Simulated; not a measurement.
```cif
data_snh
_symmetry_space_group_name_H-M 'P 1'
_symmetry_Int_Tables_number 1
_cell_length_a 4.6813
_cell_length_b 4.6813
_cell_length_c 26.0696
_cell_angle_alpha 90.000
_cell_angle_beta 90.000
_cell_angle_gamma 120.000
_cell_volume 494.76
loop_
_atom_site_label
_atom_site_type_symbol
_atom_site_fract_x
_atom_site_fract_y
_atom_site_fract_z
_atom_site_occupancy
H1 H 0.66667 0.33333 0.32605 1
Sn2 Sn 0.66667 0.33333 0.39273 1
Sn3 Sn 0.33333 0.66667 0.42424 1
H4 H 0.33333 0.66667 0.49082 1
H5 H 0.66667 0.33333 0.50918 1
Sn6 Sn 0.66667 0.33333 0.57576 1
Sn7 Sn 0.33333 0.66667 0.60727 1
H8 H 0.33333 0.66667 0.67395 1
_calc_subject 'Simulated STM of H-SnSn-H chair, 2 layers, AA'
_calc_method 'plane-wave DFT, PBE-D4, built-in PAW; Tersoff-Hamann images (and 4 further levels or steps)'
_calc_program 'unnamed code'
_calc_settings_of_one_run 'cutoff 600 eV, 18×18×1 k-mesh, smearing width 0.05 eV, surface H-SnSn-H chair, 2 layers, AA, biases (-1.2, -2, -2.8, 1.2, 2, 2.8) V, heights (3, 5) Å'
_calc_cost '7 runs, 17 min in all on 4 threads of Arm Neoverse V1, shared host (the runs of this entry)'
_calc_notes 'The program’s warnings: xc potential rough in thin density. Spin-orbit coupling is left out, which matters for the bands of elements this heavy.'
_calc_filled_states_sample_bias_minus_1p2_v_setpoint_the_mean_density_at_3_a 'corrugation 0.24 Å, highest over H'
_calc_filled_states_sample_bias_minus_1p2_v_setpoint_the_mean_density_at_5_a 'corrugation 0.061 Å, highest over H'
_calc_filled_states_sample_bias_minus_2_v_setpoint_the_mean_density_at_3_a 'corrugation 0.39 Å, highest over H'
_calc_filled_states_sample_bias_minus_2_v_setpoint_the_mean_density_at_5_a 'corrugation 0.12 Å, highest over H'
_calc_filled_states_sample_bias_minus_2p8_v_setpoint_the_mean_density_at_3_a 'corrugation 0.67 Å, highest over H'
_calc_filled_states_sample_bias_minus_2p8_v_setpoint_the_mean_density_at_5_a 'corrugation 0.27 Å, highest over H'
_calc_empty_states_sample_bias_plus_1p2_v_setpoint_the_mean_density_at_3_a 'corrugation 0.24 Å, highest over H'
_calc_empty_states_sample_bias_plus_1p2_v_setpoint_the_mean_density_at_5_a 'corrugation 0.052 Å, highest over H'
_calc_empty_states_sample_bias_plus_2_v_setpoint_the_mean_density_at_3_a 'corrugation 0.44 Å, highest over H'
_calc_empty_states_sample_bias_plus_2_v_setpoint_the_mean_density_at_5_a 'corrugation 0.16 Å, highest over H'
_calc_empty_states_sample_bias_plus_2p8_v_setpoint_the_mean_density_at_3_a 'corrugation 0.46 Å, highest over H'
_calc_empty_states_sample_bias_plus_2p8_v_setpoint_the_mean_density_at_5_a 'corrugation 0.10 Å, highest over H'
```

[Logs are printed without paths, hosts, clocks, repeated set-up lines and the standing remarks that a program may print on its own settings, such as how far it seeks lower states.]

[Hosts, paths, dates, database ids (printed as entryN), source tags and the programs' standing remarks are cut or masked in the printed files.]
